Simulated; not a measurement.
# Changing one interface of ZrN/WS2/TaN, part 4 of 9

Aim: how does a layer inserted at one face change the conductance of ZrN/WS2/TaN? The lower electrode is ZrN rock salt(111), the upper one TaN rock salt(111); the barrier is WS2 3R layers (two layers in the relaxed core). In the first transport cell, after relaxation, the nearest pair of electrode and barrier is N–S at 3.37 Å, at a slant, too long for a bond, at the lower face and Ta–S at 2.66 Å, at a slant, at the upper one. A gap without bonds adds to the barrier. Added layers are forced onto the same net, whatever their own spacing. All share a net of side 3.253 Å, which strains the lower electrode by +0.0 %, the upper one by +4.1 % and the barrier by +2.6 %, against typed lattice constants near PBE's. The first steps treat the bulk electrodes alone.

PBE+D3(BJ) DFT, plane waves, PAW files (the session's first sound run).

So far. Step 4 (Relaxing the interfaces, 14 atoms): The largest force component on a free atom ends at 0.014 eV/Å. At one or more of this run's solves the program warned of density in the dipole ramp over its bound, where dipole, forces and levels can be off.

**5. Transmission over a wide range of energy, inserted clean, atomic planes in the barrier 6**

This step: PBE DFT, plane waves, PAW files; ballistic transmission by layer matching between semi-infinite leads.

System of this step: ZrN/WS2/TaN. The cell holds 36 atoms: 15 N, 7 Zr, 4 S, 2 W and 8 Ta. Cell: a = 3.253 Å, b = 3.253 Å, c = 62.233 Å, α = 90.0°, β = 90.0°, γ = 120.0°. Regions: left electrode, 15 atoms (8 N and 7 Zr); barrier, 6 atoms (4 S and 2 W); right electrode, 15 atoms (8 Ta and 7 N). Vacuum lies along c.

The relaxed core is set between ideal electrode layers (this cell holds 6 atomic planes between the electrodes; where that differs from the relaxed slab, whole periods were copied in or cut out without a new relaxation), which the solver continues as semi-infinite leads. A wide energy window on a coarse mesh (12×12) shows where the Fermi level lies against the barrier's bands; the projected density of states shows how far the metals' states reach in.

input.yaml reads:

```yaml
crystal:
  lattice:
    - [3.253, 0.0, 0.0]
    - [-1.6265, 2.8171806385, 0.0]
    - [0.0, 0.0, 62.2326269897]
  atoms:
    - { symbol: "N", position: [0.66666667, 0.33333333, 0.112481191] }
    - { symbol: Zr, position: [0.0, 0.0, 0.1334677048] }
    - { symbol: "N", position: [0.33333333, 0.66666667, 0.1544542187] }
    - { symbol: Zr, position: [0.66666667, 0.33333333, 0.1754407326] }
    - { symbol: "N", position: [0.0, 0.0, 0.1964272465] }
    - { symbol: Zr, position: [0.33333333, 0.66666667, 0.2174137603] }
    - { symbol: "N", position: [0.66666667, 0.33333333, 0.2384002742] }
    - { symbol: Zr, position: [0.0, 0.0, 0.2593867881] }
    - { symbol: "N", position: [0.33333333, 0.66666667, 0.280373302] }
    - { symbol: Zr, position: [0.66666667, 0.33333333, 0.3013598159] }
    - { symbol: "N", position: [0.0, 0.0, 0.3223463297] }
    - { symbol: Zr, position: [0.33333333, 0.66666667, 0.3433328436] }
    - { symbol: "N", position: [0.66666667, 0.33333333, 0.3643193575] }
    - { symbol: Zr, position: [0.0, 0.0, 0.3853058714] }
    - { symbol: "N", position: [0.33333333, 0.66666667, 0.3979540862] }
    - { symbol: S, position: [0.66666667, 0.33333333, 0.4429660862] }
    - { symbol: W, position: [0.33333333, 0.66666667, 0.4677439431] }
    - { symbol: S, position: [0.66666667, 0.33333333, 0.492445624] }
    - { symbol: S, position: [0.33333333, 0.66666667, 0.5376676001] }
    - { symbol: W, position: [0.0, 0.0, 0.5616449449] }
    - { symbol: S, position: [0.33333333, 0.66666667, 0.5899735632] }
    - { symbol: Ta, position: [0.66666667, 0.33333333, 0.6202617169] }
    - { symbol: "N", position: [0.0, 0.0, 0.6385798887] }
    - { symbol: Ta, position: [0.33333333, 0.66666667, 0.6577290364] }
    - { symbol: "N", position: [0.66666667, 0.33333333, 0.6768781841] }
    - { symbol: Ta, position: [0.0, 0.0, 0.6960273318] }
    - { symbol: "N", position: [0.33333333, 0.66666667, 0.7151764795] }
    - { symbol: Ta, position: [0.66666667, 0.33333333, 0.7343256273] }
    - { symbol: "N", position: [0.0, 0.0, 0.753474775] }
    - { symbol: Ta, position: [0.33333333, 0.66666667, 0.7726239227] }
    - { symbol: "N", position: [0.66666667, 0.33333333, 0.7917730704] }
    - { symbol: Ta, position: [0.0, 0.0, 0.8109222182] }
    - { symbol: "N", position: [0.33333333, 0.66666667, 0.8300713659] }
    - { symbol: Ta, position: [0.66666667, 0.33333333, 0.8492205136] }
    - { symbol: "N", position: [0.0, 0.0, 0.8683696613] }
    - { symbol: Ta, position: [0.33333333, 0.66666667, 0.887518809] }
kpoints:
  mp_grid: { grid: [12, 12, 1] }
scf:
  occupations: { method: fermi_dirac, width: 0.1 }
  max_iter: 150
hamiltonian:
  xc: pbe
output:
  transmission:
    kmesh: [12, 12]
    e_range: [-4, 2]
    de: 0.1
    leads: [[6, 8], [28, 30]]
  dos: { projected: true, e_range: [-6, 5], de: 0.05 }
  write_potential: true
  write_density: true
  volumetric_format: npy
```

Started as:

```
> dft run input.yaml --threads 4 --pin off --max-ram 10240MiB --backend cpu --events-out ev --progress --plain --runs-dir out
```

Numbers of over 12 decimals in the logs are rounded to 6 here.

What it wrote:

```text
[...]
Crystal: 36 atoms, lattice volume = 570.318 Å³
Basis set: ecut = 420 eV, 11367 PW (Γ)
Bands: 194, of which v1, the nominal top of the filled ones, is band 158 counted from 1 (157 counted from 0)
Symmetry: 6 space group operations
[...]
k-points: 19 of 144 (time reversal used)
[...]
SCF iter   1: F=—  HF=-138918.883256 eV  |F-HF|=—  |Δ(HF+E_count)|=         —  Δρ=2.14e-2  dr2=3.14e2  ethr=1.77e-3  ⟨swp⟩=8.0  Hψ=17689  notcnv=0
[...]
SCF iter  14: F=-138917.168632 eV  HF=-138917.168632 eV  |F-HF|=6.91e-8  |Δ(HF+E_count)|=   1.93e-8  Δρ=1.49e-6  dr2=7.65e-8  ethr=3.17e-11  ⟨swp⟩=15.6  Hψ=11231  notcnv=0
SCF 1 converged in 14 iterations: F = -138917.168632 eV  dr2 = 7.65e-8
[...]
transmission: 120 of 1197 steps passed
transmission: 240 of 1197 steps passed
[...]
transmission: 1197 of 1197 steps passed
WARN: The output density's exchange-correlation potential varies sharply where the density is thin. Do not read a vacuum level from v_tot or v_xc, or from such a field of the output density. On a cell that repeats whose density bears no net charge and no dipole along the vacuum's axis use v_es (v_loc + v_h of the components); under efield.dipole_correction with no amplitude use v_es + v_field, which holds any externa [...]
SCF converged after 14 iterations
Free energy (F): -138917.168632 eV
[...]
Internal energy: -138916.658365 eV  (E = F + TS)
E sigma→0 (E₀):  -138916.913498 eV
Entropy (-TS):   -0.510267 eV (-14.174 meV/atom)
Fermi energy:    12.345979 eV
[...]
--- Band table (eV; the first three rows and the last of 19) ---
  k-point 0: bands = [... 154 lower, 11.7032, 11.8112, 11.9365, 11.9365, 12.0091, 12.1209, 12.1209, 12.1766, ... 32 higher]
  k-point 1: bands = [... 154 lower, 11.7816, 11.8181, 11.8431, 11.9255, 12.0535, 12.1365, 12.2063, 12.2785, ... 32 higher]
  k-point 2: bands = [... 154 lower, 11.7727, 11.8009, 11.9207, 12.0301, 12.0906, 12.1742, 12.2252, 12.3486, ... 32 higher]
  k-point 18: bands = [... 154 lower, 12.0413, 12.2790, 12.4372, 12.6812, 13.0187, 13.0233, 13.0305, 13.0330, ... 32 higher]
--- Transmission ---
  basis      : 85 plane waves across, 63 finite elements along
  points     : 19, standing for a mesh of 12 x 12
  energies   : 61 from -4.000000 to 2.000000 eV about the Fermi level, 0.100000 eV apart; the leads are filled to 0.000000 eV, and channels, transmission and decay are at 0.000000 eV
  crystal 0  : Zr1N1, at the sites [6, 8], period 2.6121 Å, over 18.28 Å; its Hamiltonian steps by up to 41.4 meV: too much for a lead, lay more layers or, if its atoms are ordered, name the step of that order
    offset         : up to 0.0000 Å between an atom of the period and one for which it stands
    channels       : 1.375000e0 a spin
    conductance    : none, the energies end too early or step too widely for 300 K: set another output.transmission.e_range or a lower de, or, where they end at an eighth of basis.ecutwfc, a higher one
    slowest decay  : 0.2956 /Å at (0.3333, 0.3333)
  crystal 1  : Ta1N1, at the sites [28, 30], period 2.3834 Å, over 16.68 Å; its Hamiltonian steps by up to 26.4 meV: too much for a lead, lay more layers or, if its atoms are ordered, name the step of that order
[...]
channels       : 2.083333e0 a spin
[...]
junction   : crystal 0 to crystal 1, 16.00 to 45.61 Å
    transmission   : 1.470379e-2 a spin
[...]
```

The job ended after 3.7 min (4 threads of Arm Neoverse V2, shared host; peak memory 3.9 GiB).

In the SCF lines HF is the Harris–Foulkes energy and dr2 the Hartree energy of the density residual, in eV; the loop may stop once dr2 is under the threshold and the program's other checks hold. Hψ counts applications of the Hamiltonian.

This step gave:

| Property | Result |
| --- | --- |
| free energy | -138917.1686 eV |
| Fermi energy | 12.35 eV |
| level to which the leads are filled | 0 eV from the Fermi level |
| transmission at the Fermi level (a spin, zone mean) | 0.01470 |
| channels of the lower lead | 1.375 |
| channels of the upper lead | 2.083 |
| potential step in the lower lead | 41.4 meV |
| potential step in the upper lead | 26.4 meV |

One spin. The transmission, zone mean by energy, zero at the Fermi level:

energy (eV), transmission, zone mean and a bar:
```
    -4.00      0.054 ############
    -3.80      0.041 #########
    -3.70      0.085 ###################
    -3.50      0.001 
    -3.40      0.001 
    -3.20      0.000 
    -3.00      0.000 
    -2.90      0.000 
    -2.70      0.001 
    -2.50      0.016 ####
    -2.40      0.012 ###
    -2.20      0.010 ##
    -2.10      0.010 ##
    -1.90      0.046 ###########
    -1.70      0.016 ####
    -1.60      0.031 #######
    -1.40      0.083 ###################
    -1.20      0.043 ##########
    -1.10      0.016 ####
    -0.90      0.016 ####
    -0.80      0.014 ###
    -0.60      0.074 #################
    -0.40      0.010 ##
    -0.30      0.003 #
    -0.10      0.009 ##
     0.00      0.015 ###
     0.10      0.001 
     0.20      0.007 ##
     0.40      0.001 
     0.50      0.001 
     0.70      0.000 
     0.90      0.001 
     1.00      0.001 
     1.20      0.001 
     1.40      0.002 
     1.50      0.003 #
     1.70      0.131 ##############################
     1.80      0.053 ############
     1.90      0.116 ###########################
     2.00      0.043 ##########
```

One spin. Open channels, zone mean against energy, zero at the Fermi level:

```
energy (eV)  lower lead  upper lead
      -4.00        1.31       0.375
      -3.80        1.02       0.375
      -3.70       0.938       0.403
      -3.50       0.812       0.403
      -3.40       0.583       0.403
      -3.20       0.125       0.562
      -3.00       0.167       0.729
      -2.90       0.167       0.729
      -2.70       0.125       0.729
      -2.50       0.188       0.951
      -2.40       0.271       0.951
      -2.20       0.312        1.16
      -2.10       0.396        1.16
      -1.90       0.396        1.24
      -1.70       0.521        1.33
      -1.60       0.521        1.33
      -1.40       0.729        1.45
      -1.20       0.729        1.59
      -1.10       0.729        1.51
      -0.90       0.812        1.71
      -0.80       0.896        1.75
      -0.60        1.02        1.79
      -0.40        1.20        1.75
      -0.30        1.20        1.88
      -0.10        1.29        1.92
       0.00        1.38        2.08
       0.10        1.38        1.71
       0.20        1.38        1.92
       0.40         1.5        1.93
       0.50        1.58        2.18
       0.70        1.67        2.31
       0.90        1.71        2.49
       1.00        1.75        2.68
       1.20        1.67        3.06
       1.40        1.96        3.14
       1.50        1.96        3.01
       1.70        1.81        3.26
       1.80        1.64        3.43
       2.00        2.06        3.58
```

Transmission over k1 and k2. At 0.0000 eV from the Fermi level; zeros and values more than six decades under the largest are shown at that floor.

log10 of the mean of each cell; the least values stand at a floor. Values, 12 rows by 12 columns:
```
-3.7 -4.3 -3.9 -2.8 -2.8 -3.9 -4.3 -3.7 -5.3 -4.1 -4.1 -5.3
-4.5 -3.9 -3.7 -2.5 -2.8 -2.5 -3.7 -3.9 -4.5 -4.1 -6.5 -4.1
-4.0 -2.8 -2.5 -3.1 -2.1 -2.1 -3.1 -2.5 -2.8 -4.0 -4.1 -4.1
-4.5 -2.8 -2.8 -2.1 -2.4 -3.3 -2.4 -2.1 -2.8 -2.8 -4.5 -5.3
-3.7 -3.9 -2.5 -2.1 -3.3 -0.5 -0.5 -3.3 -2.1 -2.5 -3.9 -3.7
-6.1 -4.3 -3.7 -3.1 -2.4 -0.5 -1.6 -0.5 -2.4 -3.1 -3.7 -4.3
-3.7 -3.7 -3.9 -2.5 -2.1 -3.3 -0.5 -0.5 -3.3 -2.1 -2.5 -3.9
-4.5 -5.3 -4.5 -2.8 -2.8 -2.1 -2.4 -3.3 -2.4 -2.1 -2.8 -2.8
-4.0 -4.1 -4.1 -4.0 -2.8 -2.5 -3.1 -2.1 -2.1 -3.1 -2.5 -2.8
-4.5 -4.1 -6.5 -4.1 -4.5 -3.9 -3.7 -2.5 -2.8 -2.5 -3.7 -3.9
-3.7 -5.3 -4.1 -4.1 -5.3 -3.7 -4.3 -3.9 -2.8 -2.8 -3.9 -4.3
-6.1 -3.7 -4.5 -4.0 -4.5 -3.7 -6.1 -3.7 -4.5 -4.0 -4.5 -3.7
```
Columns: k1 (b1) from -0.5 to 0.417; rows upwards: k2 (b2) from -0.5 to 0.417.

Open channels of the lower lead over k1 and k2. At 0.0000 eV from the Fermi level.

Ten even steps from '_' (0.00) to '@' (3.00):
```
------****--------------
--------**----------__--
****----****----****----
--******--**--******----
------****@@@@****------
----------@@@@@@--------
--------****@@@@****----
------******--**--******
**----****----****----**
----__----------**------
----------------****----
------**----------**----
```
Columns: k1 (b1) from -0.5 to 0.417; rows upwards: k2 (b2) from -0.5 to 0.417.

Open channels of the upper lead over k1 and k2. At 0.0000 eV from the Fermi level.

Ten even steps from '0' (1.00) to '9' (3.00):
```
005555009999
059555950999
555555555599
055599955509
055599995550
009599999590
005559999555
090555999555
599555555555
099905955595
099990055550
000500000500
```
Columns: k1 (b1) from -0.5 to 0.417; rows upwards: k2 (b2) from -0.5 to 0.417.

Projected DOS an atom over height of the atomic layer and energy from the Fermi level. Layers: N Zr N Zr N Zr N Zr N Zr N Zr N Zr N S W S S W S Ta N Ta N Ta N Ta N Ta N Ta N Ta N Ta; projections on atoms miss part of the total, and the computed bands can run out at the top of the range; a column is the mean of 3 neighbouring layers, the last of those left over.

Values in states/eV, 22 rows by 12 columns, each cell a mean:
```
0.26 0.65 0.48 0.75 0.16 1.32 1.10 1.01 0.63 0.83 0.58 1.08
0.16 0.56 0.24 0.58 0.11 0.81 0.75 0.84 0.51 0.80 0.42 1.00
0.20 0.62 0.32 0.61 0.11 0.19 0.52 0.89 0.42 0.91 0.47 1.03
0.18 0.50 0.31 0.50 0.09 0.03 0.42 0.95 0.52 0.98 0.52 1.01
0.18 0.51 0.34 0.49 0.09 0.01 0.40 0.70 0.39 0.63 0.39 0.78
0.23 0.36 0.25 0.35 0.08 0.04 0.54 0.64 0.37 0.57 0.40 0.70
1.28 0.34 0.27 0.32 0.10 0.05 0.54 0.63 0.36 0.45 0.35 0.59
1.13 0.34 0.21 0.26 0.22 0.22 0.27 0.56 0.32 0.39 0.35 0.81
0.72 0.21 0.14 0.18 1.36 0.55 0.19 0.46 0.28 0.44 0.28 0.74
0.49 0.20 0.15 0.25 1.21 0.87 0.28 0.38 0.23 0.37 0.22 0.63
0.44 0.11 0.15 0.20 0.65 0.59 1.08 0.35 0.22 0.33 0.21 0.49
0.83 0.18 0.06 0.06 0.23 0.63 0.25 0.34 0.19 0.30 0.18 0.38
0.10 0.10 0.07 0.07 0.28 0.82 0.08 0.27 0.19 0.28 0.19 0.31
0.01 0.03 0.05 0.14 0.73 0.89 0.09 0.15 0.12 0.15 0.13 0.18
0.06 0.11 0.17 0.09 0.10 0.74 0.59 0.19 0.14 0.15 0.14 0.17
0.24 0.30 0.46 0.30 0.38 0.88 1.07 0.16 0.09 0.09 0.08 0.07
0.64 0.59 0.52 0.67 1.23 0.93 1.03 0.15 0.09 0.09 0.07 0.06
1.13 0.69 0.81 0.63 1.04 0.61 1.01 0.14 0.12 0.11 0.12 0.06
0.78 1.22 2.00 1.32 0.76 0.95 0.83 0.14 0.17 0.17 0.22 0.13
0.76 1.52 1.47 1.40 0.50 0.87 0.56 0.27 0.43 0.34 0.47 0.25
0.22 0.74 1.16 0.76 0.21 0.56 0.57 0.31 0.55 0.40 0.62 0.44
0.24 0.54 0.45 0.55 0.19 0.59 0.71 0.61 0.88 0.68 0.78 0.81
```
Columns: height of the atomic layer (Å) from 8.31 to 54.0 (not evenly spaced); rows upwards: energy from the Fermi level (eV) from -6 to 2.25.

At the Fermi level the transmission is 0.015, as a zone mean for one spin on this coarse mesh. At the Fermi level the layers of this cell's barrier hold from 0.024 to 1.6 states an eV and atom. In the worse lead the potential repeats within 41 meV, which the program flags as too much for a lead, so G carries that doubt.

(Part 4 of 9 ends here.)

[Logs are printed without paths, hosts, clocks, repeated set-up lines and the standing remarks that a program may print on its own settings, such as how far it seeks lower states.]

[Hosts, paths, dates, database ids (printed as entryN), source tags and the programs' standing remarks are cut or masked in the printed files.]
